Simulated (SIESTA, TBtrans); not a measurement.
# Green-function transport: 5 atomic layers of Ge(001), Ge-terminated, between Au(100) leads (relaxed at zero bias, lead layers held), part 2 of 3

Which level of theory is enough for the transmission of 5 atomic layers of Ge(001), Ge-terminated, between Au(100) leads (relaxed at zero bias, lead layers held)? The current runs along the third cell vector; the first and last atoms are layers of the leads.

SIESTA 5.4.2 and TBtrans 5.4.2; PBE, numerical atomic orbitals (DZP), PseudoDojo norm-conserving files converted to PSML; other levels are named step by step (the session's first sound run).

So far. Step 2 (Relaxing the channel): The path lists 12 of the run's 13 geometries; the energy of the last one is missing from the table. From the first geometry to the last the energy changes by -0.296 eV. Step 3 (One principal layer of the lead): SIESTA lists orbital radii in bohr. The longest on the lead's atoms, 6.13 bohr, is 3.24 Å, so two such orbitals overlap up to 6.49 Å; the nearest atoms of layers two apart are 10.63 Å apart.

### Step 4. The junction at zero bias, case PBE, DZP, periodic

This step: PBE, numerical atomic orbitals (DZP), PseudoDojo norm-conserving files converted to PSML; periodic run of the junction (SIESTA 5.4.2).

System of this step: 5 atomic layers of Ge(001), Ge-terminated, between Au(100) leads as built, then relaxed. The cell holds 31 atoms: 26 Au and 5 Ge. Cell: a = 4.170 Å, b = 4.170 Å, c = 33.895 Å, α = 90.0°, β = 90.0°, γ = 90.0°. Regions: left electrode layer, 8 atoms (8 Au); scattering region, 15 atoms (10 Au and 5 Ge); right electrode layer, 8 atoms (8 Au). The structure's axis is c.

The junction runs as a periodic cell, and its Hamiltonian is saved for the transmission.

Input file DEV.fdf:

```
SystemLabel DEV
NumberOfAtoms 31
NumberOfSpecies 2
%block ChemicalSpeciesLabel
  1 79 Au
  2 32 Ge
%endblock ChemicalSpeciesLabel
LatticeConstant 1.0 Ang
%block LatticeVectors
  4.170000 0.000000 0.000000
  0.000000 4.170000 0.000000
  0.000000 0.000000 33.895206
%endblock LatticeVectors
AtomicCoordinatesFormat Ang
%block AtomicCoordinatesAndAtomicSpecies
  0.000000 0.000000 1.042500 1
  2.085000 2.085000 1.042500 1
  2.085000 0.000000 3.127500 1
  0.000000 2.085000 3.127500 1
  0.000000 0.000000 5.212500 1
  2.085000 2.085000 5.212500 1
  2.085000 0.000000 7.297500 1
  0.000000 2.085000 7.297500 1
  0.000000 0.000000 9.327033 1
  2.085000 2.085000 9.306190 1
  2.085000 -0.000000 11.242937 1
  0.000000 2.085000 11.523437 1
  0.000001 -0.000000 13.053064 2
  2.085000 0.000000 14.498871 2
  2.085000 2.085000 15.904461 2
  -0.000000 2.085000 17.309214 2
  0.000000 -0.000001 18.759208 2
  2.085000 -0.000000 20.292375 1
  -0.000000 2.085000 20.581084 1
  0.000000 -0.000000 22.507611 1
  2.085000 2.085000 22.533614 1
  2.085000 0.000000 24.559037 1
  -0.000000 2.085000 24.563464 1
  0.000000 0.000000 26.597706 1
  2.085000 2.085000 26.597706 1
  2.085000 0.000000 28.682706 1
  0.000000 2.085000 28.682706 1
  0.000000 0.000000 30.767706 1
  2.085000 2.085000 30.767706 1
  2.085000 0.000000 32.852706 1
  0.000000 2.085000 32.852706 1
%endblock AtomicCoordinatesAndAtomicSpecies
XC.Functional GGA
XC.Authors PBE
PAO.BasisSize DZP
PAO.EnergyShift 0.01 Ry
PAO.SplitNorm 0.15
Mesh.Cutoff 300 Ry
ElectronicTemperature 300 K
Spin non-polarized
MaxSCFIterations 200
SCF.MustConverge true
SCF.DM.Tolerance 0.0001
SCF.H.Tolerance 0.001 eV
SCF.Mixer.Method Pulay
SCF.Mixer.Weight 0.05
SCF.Mixer.History 10
WriteMullikenPop 1
%block kgrid.MonkhorstPack
  6 0 0 0.0
  0 6 0 0.0
  0 0 2 0.0
%endblock kgrid.MonkhorstPack
%block TS.Elecs
  Left
  Right
%endblock TS.Elecs
%block TS.Elec.Left
  HS ELEC.TSHS
  DM-init bulk
  chemical-potential Left
  semi-inf-direction -A3
  electrode-position 1
  bulk true
  Eta 0.0001 eV
  Out-of-core true
  tbt.Out-of-core false
%endblock TS.Elec.Left
%block TS.Elec.Right
  HS ELEC.TSHS
  DM-init bulk
  chemical-potential Right
  semi-inf-direction +A3
  electrode-position end -1
  bulk true
  Eta 0.0001 eV
  Out-of-core true
  tbt.Out-of-core false
%endblock TS.Elec.Right
%block TS.ChemPots
  Left
  Right
%endblock TS.ChemPots
%block TS.ChemPot.Left
  mu V/2
  contour.eq
    begin
      C-Left
      T-Left
    end
%endblock TS.ChemPot.Left
%block TS.Contour.C-Left
  part circle
  from -130.0 eV + V/2 to -10 kT + V/2
  points 40
  method g-legendre
%endblock TS.Contour.C-Left
%block TS.Contour.T-Left
  part tail
  from prev to inf
  points 10
  method g-fermi
%endblock TS.Contour.T-Left
%block TS.ChemPot.Right
  mu -V/2
  contour.eq
    begin
      C-Right
      T-Right
    end
%endblock TS.ChemPot.Right
%block TS.Contour.C-Right
  part circle
  from -130.0 eV - V/2 to -10 kT - V/2
  points 40
  method g-legendre
%endblock TS.Contour.C-Right
%block TS.Contour.T-Right
  part tail
  from prev to inf
  points 10
  method g-fermi
%endblock TS.Contour.T-Right
TS.Elecs.Neglect.Principal true
TS.Contours.Eq.Pole 2.5 eV
%block TS.Contours.nEq
  neq
%endblock TS.Contours.nEq
%block TS.Contour.nEq.neq
  part line
  from -|V|/2 - 5 kT to |V|/2 + 5 kT
  delta 0.02 eV
  method mid-rule
%endblock TS.Contour.nEq.neq
Diag.ParallelOverK true
SaveElectrostaticPotential true
DM.UseSaveDM true
SolutionMethod diagon
TS.HS.Save true
```

On the command line:

```bash
$ OMP_NUM_THREADS=1 mpirun -n 4 siesta DEV.fdf > periodic.scf0.out
```

The program printed:

```text
[set-up: chosen lines alone; mixer, timer, moment and ruler lines and repeats of a warning are left out throughout]
                           *  WELCOME TO SIESTA  *
reinit: Reading from file DEV.fdf
reinit: System Label: DEV
Semicore shell(s) with  8 electrons included in the valence for Au
Semicore shell(s) with 10 electrons included in the valence for Ge
# WARNING: This information might be incomplete!
siesta: System type = bulk
initatomlists: Number of atoms, orbitals, and projectors:     31   584   740
redata: Spin configuration                          = none
redata: Mesh Cutoff                                 =   300.0000 Ry
redata: Max. number of SCF Iter                     =      200
Total number of electrons:   564.000000
siesta: k-grid: Number of k-points = 46
Attempting to read DM from file... Failed...
InitMesh: MESH = 48 x 48 x 360 = 829440
InitMesh: Mesh cutoff (required, used) =   300.000   311.767 Ry
[...]
iscf     Eharris(eV)        E_KS(eV)     FreeEng(eV)     dDmax    Ef(eV) dHmax(eV)
   scf:    1  -114231.378823  -116045.402178  -116045.427906  1.744928 -0.032567196.095532
   scf:    2   -66064.155837  -101782.877139  -101782.920111  9.910551  0.968183702.478280
   scf:    3  -115768.092939  -116848.288688  -116848.314472 10.085253 -0.433141 56.060877
   scf:    4  -116925.689030  -116907.716480  -116907.749218  0.265732 -0.539685 18.372588
   scf:    5  -116893.712183  -116909.274827  -116909.302855  0.149164 -0.663020 27.187614
   scf:    6  -116934.262789  -116926.794840  -116926.826673  0.124820 -0.777338  8.985999
   scf:    7  -116983.104974  -116961.328572  -116961.353046  0.437390 -1.589083  5.217551
   scf:    8  -116965.249042  -116964.236112  -116964.257060  0.150829 -1.853070  1.793679
   scf:    9  -116964.411346  -116964.340221  -116964.360833  0.019461 -1.879623  1.954181
   scf:   10  -116964.412238  -116964.506736  -116964.527139  0.036431 -1.909557  0.879749
   scf:   11  -116964.441343  -116964.510877  -116964.531384  0.018523 -1.927736  1.591101
   scf:   12  -116964.576953  -116964.552902  -116964.573513  0.009179 -1.932336  0.904382
   scf:   13  -116964.557018  -116964.565667  -116964.586557  0.005451 -1.938510  0.355360
   scf:   14  -116964.535004  -116964.561550  -116964.582536  0.010655 -1.954777  0.702074
   scf:   15  -116964.574566  -116964.569712  -116964.590703  0.003323 -1.958325  0.399067
   scf:   16  -116964.574591  -116964.573611  -116964.594641  0.002258 -1.958797  0.065186
   scf:   17  -116964.573930  -116964.573799  -116964.594821  0.000611 -1.959599  0.028137
   scf:   18  -116964.573949  -116964.573879  -116964.594901  0.000581 -1.960073  0.017206
   scf:   19  -116964.573981  -116964.573936  -116964.594958  0.000781 -1.960781  0.012333
   scf:   20  -116964.574017  -116964.573980  -116964.594996  0.000826 -1.961829  0.007412
   scf:   21  -116964.574000  -116964.573990  -116964.595006  0.000332 -1.962318  0.006099
   scf:   22  -116964.574001  -116964.573996  -116964.595017  0.000407 -1.962921  0.004816
   scf:   23  -116964.573983  -116964.573992  -116964.595023  0.000622 -1.963821  0.002263
   scf:   24  -116964.573994  -116964.573993  -116964.595024  0.000128 -1.963826  0.002764
   scf:   25  -116964.573992  -116964.573992  -116964.595024  0.000036 -1.963932  0.002013
   scf:   26  -116964.573989  -116964.573991  -116964.595024  0.000062 -1.964115  0.000842
SCF Convergence by DM+H criterion
max |DM_out - DM_in|         :     0.0000617835
max |H_out - H_in|      (eV) :     0.0008422457
SCF cycle converged after 26 iterations
[...]
siesta: E_KS(eV) =          -116964.5740
[...]
Max    0.307429    constrained
[...]
siesta: Final energy (eV):
siesta:  Band Struct. =  -17989.072614
siesta:       Kinetic =   39180.266215
siesta:       Hartree =   54601.564714
siesta:         Edftu =       0.000000
siesta:       Eso     =       0.000000
siesta:    Ext. field =       0.000000
siesta:         Exch. =  -20159.225604
siesta:         Corr. =   -1229.111375
siesta:     Bulk bias =       0.000000
siesta:   Exch.-corr. =  -21388.336979
siesta:  Ion-electron = -151173.841072
siesta:       Ion-ion =  -38184.226869
siesta:       Ekinion =       0.000000
siesta: D3 dispersion =       0.000000
siesta:         Total = -116964.573991
siesta:         Fermi =      -1.964115
siesta: Atomic forces (eV/Ang):
siesta:      1   -0.000000    0.000000   -0.003812
siesta:      2    0.000000   -0.000000   -0.022713
siesta:      3   -0.000000    0.000000   -0.011458
siesta:      4    0.000000   -0.000000   -0.015292
siesta:      5   -0.000000    0.000000    0.025005
siesta:      6    0.000000   -0.000000   -0.038766
siesta:      7   -0.000000   -0.000000   -0.296349
siesta:      8    0.000000    0.000000   -0.307429
siesta:      9   -0.000000    0.000000   -0.045445
siesta:     10    0.000000   -0.000000   -0.026306
siesta:     11    0.000002    0.000000    0.087844
siesta:     12   -0.000001   -0.000000   -0.191285
siesta:     13   -0.000010    0.000000   -0.129451
siesta:     14    0.000008    0.000000    0.034491
siesta:     15   -0.000000    0.000000   -0.003329
siesta:     16   -0.000000   -0.000009   -0.002291
siesta:     17   -0.000000    0.000010    0.154807
siesta:     18    0.000000    0.000001    0.215898
siesta:     19   -0.000000   -0.000001   -0.035717
siesta:     20   -0.000000    0.000000    0.072787
siesta:     21    0.000000   -0.000000    0.075187
siesta:     22   -0.000000   -0.000000    0.019793
siesta:     23    0.000000    0.000000   -0.013456
siesta:     24   -0.000000    0.000000    0.183952
siesta:     25    0.000000   -0.000000    0.249807
siesta:     26    0.000000   -0.000000    0.002878
siesta:     27   -0.000000    0.000000   -0.002983
siesta:     28   -0.000000    0.000000    0.017927
siesta:     29    0.000000   -0.000000    0.037461
siesta:     30    0.000000    0.000000    0.006277
siesta:     31   -0.000000   -0.000000    0.000423
siesta: ----------------------------------------
siesta:    Tot   -0.000000    0.000000    0.038459
[...]
WARNING: BASIS_ENTHALPY and BASIS_HARRIS_ENTHALPY files are deprecated. They will be removed in future releases.
[...]
Mulliken Atomic Populations:
Atom #   charge [q] valence [e]  Species
     1    -0.001874   19.001874  Au
     2    -0.000399   19.000399  Au
     3     0.000721   18.999279  Au
     4     0.000571   18.999429  Au
     5     0.004638   18.995362  Au
     6     0.004869   18.995131  Au
     7    -0.000533   19.000533  Au
     8    -0.004541   19.004541  Au
     9     0.003933   18.996067  Au
    10    -0.068010   19.068010  Au
    11     0.158445   18.841555  Au
    12     0.427773   18.572227  Au
    13    -0.630276   14.630276  Ge
    14     0.108659   13.891341  Ge
    15    -0.009494   14.009494  Ge
    16     0.107604   13.892396  Ge
    17    -0.626886   14.626886  Ge
    18     0.424115   18.575885  Au
    19     0.152138   18.847862  Au
    20     0.009579   18.990421  Au
    21    -0.058783   19.058783  Au
    22    -0.008329   19.008329  Au
    23    -0.003689   19.003689  Au
    24     0.001227   18.998773  Au
    25     0.001642   18.998358  Au
    26     0.002999   18.997001  Au
    27     0.003317   18.996683  Au
    28    -0.001789   19.001789  Au
    29    -0.000415   19.000415  Au
    30     0.001394   18.998606  Au
    31     0.001393   18.998607  Au
--------------------
 Total    -0.000000
[...]
Job completed
Job completed
```

The job ended after 4.9 min (4 MPI ranks of Arm Neoverse V1, shared host; peak memory 1.2 GiB).

This step gave:

| Property | Result |
| --- | --- |
| free energy | -116964.5950 eV |
| Fermi energy | -1.964 eV |
| orbitals | 584 |
| lead step | -0.02603 eV |

This run is periodic; the leads' self-energies come in only at the next step. Counted from each run's Fermi level, the end layer's on-site energies lie 0.026 eV from those of the bulk electrode, a small step on average.

### Step 5. T(E) at 0 V, case PBE, DZP, periodic

This step: PBE, numerical atomic orbitals (DZP), PseudoDojo norm-conserving files converted to PSML; Hamiltonian of the periodic cell between leads' self-energies (TBtrans 5.4.2).

With the Hamiltonian fixed, the transmission follows on an energy grid along the real axis; no further self-consistency is needed.

Input file TBT.fdf:

```
TS.Voltage 0 eV
TBT.HS DEV.TSHS
%block TBT.k
  12 0 0 0.0
  0 12 0 0.0
  0 0 1 0.0
%endblock TBT.k
%block TBT.Contour.line
  from -1.02 eV to 1.02 eV
  delta 0.04 eV
  method mid-rule
%endblock TBT.Contour.line
TBT.T.Bulk true
TBT.DOS.Gf true
TBT.T.Eig 0
TBT.Elecs.Eta 0.0001 eV
%include DEV.fdf
```

On the command line:

```bash
$ OMP_NUM_THREADS=1 mpirun -n 4 tbtrans TBT.fdf > periodic.tbt0.out
```

The program printed:

```text
[set-up: chosen lines alone; mixer, timer, moment and ruler lines and repeats of a warning are left out throughout]
                           *  WELCOME TO TBtrans  *
reinit: Reading from file TBT.fdf
reinit: System Label: DEV
tbt: Number of transport k-points = 74
tbt: Electronic temperature (reference)             =  300.0000 K
tbt: No applied bias
tbt:           >> Electrodes <<
tbt: >> Left
tbt:   Chemical shift                               =    0.000000 eV
tbt:   Electronic temperature                       =  300.000000 K
tbt:   Electrode self-energy imaginary Eta          =  0.1000E-03 eV
tbt: >> Right
tbt:   Chemical shift                               =    0.000000 eV
tbt:   Electronic temperature                       =  300.000000 K
tbt:   Electrode self-energy imaginary Eta          =  0.1000E-03 eV
ts:              >> TBtrans contour <<
 Left principal cell is perfect!
 Right principal cell is perfect!
Region (15): [A]-device
  [ 9 -- 23 ]
  [ 1 -- 8 ]
  [ 9 -- 14 ]
  [ 24 -- 31 ]
  [ 17 -- 23 ]
Region (3): [TRI] device region
tbt: [memory] sum of electrode and sparse: 9.714 MB
tbt: Estimated file size of DEV.TBT.nc: 8.460 MB
[...]
Currents (ensure entire Fermi function window):
Left -> Right, V [V] / I [A]:  0.00000     V /  0.00000     A
Left -> Right, V [V] / P [W]:  0.00000     V /  0.00000     W
```

Elapsed: 6.2 min, on 4 MPI ranks; peak memory 0.22 GiB.

Numbers from this step:

```yaml
transmission_at_the_fermi_level: 0.6246
open_channels_of_the_lead: 1.923
conductance: 0.6240 G₀
conductance_per_area: 2.78e14 S/m²
thermopower: -1.184 μV/K
```

One spin. Table of transmission by energy, zero at the Fermi level:

```
energy (eV)  transmission
     -1.000         0.605
     -0.960         0.585
     -0.880         0.579
     -0.840         0.575
     -0.800         0.543
     -0.720         0.510
     -0.680         0.525
     -0.640         0.549
     -0.560         0.587
     -0.520         0.606
     -0.440         0.618
     -0.400         0.634
     -0.360         0.646
     -0.280         0.661
     -0.240         0.643
     -0.200         0.619
     -0.120         0.583
     -0.080         0.618
     -0.040         0.623
      0.000         0.625
      0.040         0.625
      0.080         0.629
      0.120         0.640
      0.200         0.659
      0.240         0.677
      0.280         0.683
      0.360         0.689
      0.400         0.677
      0.440         0.674
      0.520         0.689
      0.560         0.725
      0.640         0.737
      0.680         0.742
      0.720         0.750
      0.800         0.773
      0.840         0.767
      0.880         0.766
      0.960         0.743
      1.000         0.713
```

At the mean Fermi level; k in fractions of b1, b2. Transmission by k, the first 40 of 74 rows:

| k1 | k2 | weight | t |
| --- | --- | --- | --- |
| -0.4167 | 0 | 0.01389 | 1.551 |
| -0.3333 | 0 | 0.01389 | 1.451 |
| -0.25 | 0 | 0.01389 | 1.293 |
| -0.1667 | 0 | 0.01389 | 1.07 |
| -0.08333 | 0 | 0.01389 | 0.4074 |
| 0 | 0 | 0.006944 | 0.2969 |
| 0.5 | 0 | 0.006944 | 1.736 |
| -0.4167 | 0.08333 | 0.01389 | 1.122 |
| -0.3333 | 0.08333 | 0.01389 | 1.125 |
| -0.25 | 0.08333 | 0.01389 | 1.251 |
| -0.1667 | 0.08333 | 0.01389 | 0.9335 |
| -0.08333 | 0.08333 | 0.01389 | 0.9827 |
| 0 | 0.08333 | 0.01389 | 0.3886 |
| 0.08333 | 0.08333 | 0.01389 | 0.9827 |
| 0.1667 | 0.08333 | 0.01389 | 0.9335 |
| 0.25 | 0.08333 | 0.01389 | 1.251 |
| 0.3333 | 0.08333 | 0.01389 | 1.125 |
| 0.4167 | 0.08333 | 0.01389 | 1.122 |
| 0.5 | 0.08333 | 0.01389 | 1.162 |
| -0.4167 | 0.1667 | 0.01389 | 0.3116 |
| -0.3333 | 0.1667 | 0.01389 | 0.366 |
| -0.25 | 0.1667 | 0.01389 | 0.3204 |
| -0.1667 | 0.1667 | 0.01389 | 0.5612 |
| -0.08333 | 0.1667 | 0.01389 | 0.9688 |
| 0 | 0.1667 | 0.01389 | 1.024 |
| 0.08333 | 0.1667 | 0.01389 | 0.9688 |
| 0.1667 | 0.1667 | 0.01389 | 0.5612 |
| 0.25 | 0.1667 | 0.01389 | 0.3204 |
| 0.3333 | 0.1667 | 0.01389 | 0.366 |
| 0.4167 | 0.1667 | 0.01389 | 0.3116 |
| 0.5 | 0.1667 | 0.01389 | 0.2702 |
| -0.4167 | 0.25 | 0.01389 | 0.2906 |
| -0.3333 | 0.25 | 0.01389 | 0.133 |
| -0.25 | 0.25 | 0.01389 | 0.008591 |
| -0.1667 | 0.25 | 0.01389 | 0.2991 |
| -0.08333 | 0.25 | 0.01389 | 1.231 |
| 0 | 0.25 | 0.01389 | 1.299 |
| 0.08333 | 0.25 | 0.01389 | 1.231 |
| 0.1667 | 0.25 | 0.01389 | 0.2991 |
| 0.25 | 0.25 | 0.01389 | 0.008591 |

Mulliken DOS an atom, one spin over height of the atomic layer and energy from the Fermi level.

Ten even steps from '_' (0.105 states/eV) to '@' (0.247 states/eV), each cell a mean:
```
::::##==::==##::::--
::::**--::--**::::::
::::**--::--**::::::
::::##::..::##::....
::::##::..::**::..::
::::**::....**::::::
----**......**::::::
----++......++------
====++......****@@**
..::==..__..==::....
..::--______--......
::::--______--....::
::::--______--::::--
----==______==----::
--==++______++------
--::--______------**
::::--______--::::..
::::--______--::::..
::--==......==--::::
--==++::..::++==::::
::--==......++--::..
==--++....::++====--
```
Columns: height of the atomic layer (Å) from 9.32 to 24.6 (not evenly spaced); rows upwards: energy from the Fermi level (eV) from -1 to 1.

One spin. Open channels of the lead against energy, zero at the Fermi level:

| energy (eV) | open channels of the lead |
| --- | --- |
| -1.000 | 1.62 |
| -0.920 | 1.62 |
| -0.800 | 1.62 |
| -0.720 | 1.67 |
| -0.600 | 1.70 |
| -0.520 | 1.76 |
| -0.440 | 1.78 |
| -0.320 | 1.76 |
| -0.240 | 1.81 |
| -0.160 | 1.81 |
| -0.040 | 1.92 |
| 0.000 | 1.92 |
| 0.040 | 1.92 |
| 0.160 | 1.92 |
| 0.240 | 1.92 |
| 0.320 | 1.98 |
| 0.440 | 1.98 |
| 0.520 | 1.92 |
| 0.600 | 1.98 |
| 0.720 | 2.01 |
| 0.800 | 2.06 |
| 0.920 | 2.06 |
| 1.000 | 2.15 |

One spin; device region. Density of states, device against energy, zero at the Fermi level; read off at these points:

energy (eV), density of states, device (states/eV) and a bar from the least value:
```
   -1.000       2.62 ############
   -0.960       2.23 #####
   -0.880       2.09 ##
   -0.840       2.39 ########
   -0.800       2.29 ######
   -0.720       2.30 ######
   -0.680       2.17 ####
   -0.640       2.09 ##
   -0.560       1.97 
   -0.520       1.97 
   -0.440       2.06 ##
   -0.400       2.46 #########
   -0.360       2.29 ######
   -0.280       2.32 #######
   -0.240       2.21 ####
   -0.200       2.11 ###
   -0.120       2.08 ##
   -0.080       2.02 #
   -0.040       1.99 
    0.000       1.98 
    0.040       1.97 
    0.080       1.97 
    0.120       2.02 #
    0.200       2.10 ##
    0.240       3.56 ##############################
    0.280       2.15 ###
    0.320       2.32 #######
    0.360       2.30 ######
    0.400       2.25 #####
    0.440       2.20 ####
    0.520       2.15 ###
    0.560       2.22 #####
    0.640       2.20 ####
    0.680       2.20 ####
    0.720       2.20 ####
    0.800       2.22 #####
    0.840       2.20 ####
    0.880       2.27 ######
    0.960       2.33 #######
    1.000       2.32 #######
```

The conductance is 0.624 G0. By hand: With G0 = 2e²/h = 77.48 µS, G = 0.624 × 77.48 µS = 48.3 µS, a resistance of 20.7 kΩ a cell. Per area that is a resistance of 0.00360 Ω µm², or 2.43 fΩ m² once the contact resistance of the lead's 1.916 channels (thermal mean) is taken off.

(Part 2 of 3 ends here.)

[Logs are printed without paths, hosts, clocks, repeated set-up lines and the standing remarks that a program may print on its own settings, such as how far it seeks lower states.]

[Hosts, paths, dates, database ids (printed as entryN), source tags and the programs' standing remarks are cut or masked in the printed files.]

[The hand estimate by Mott's formula is printed only where it lies within 25 % of the full integral.]
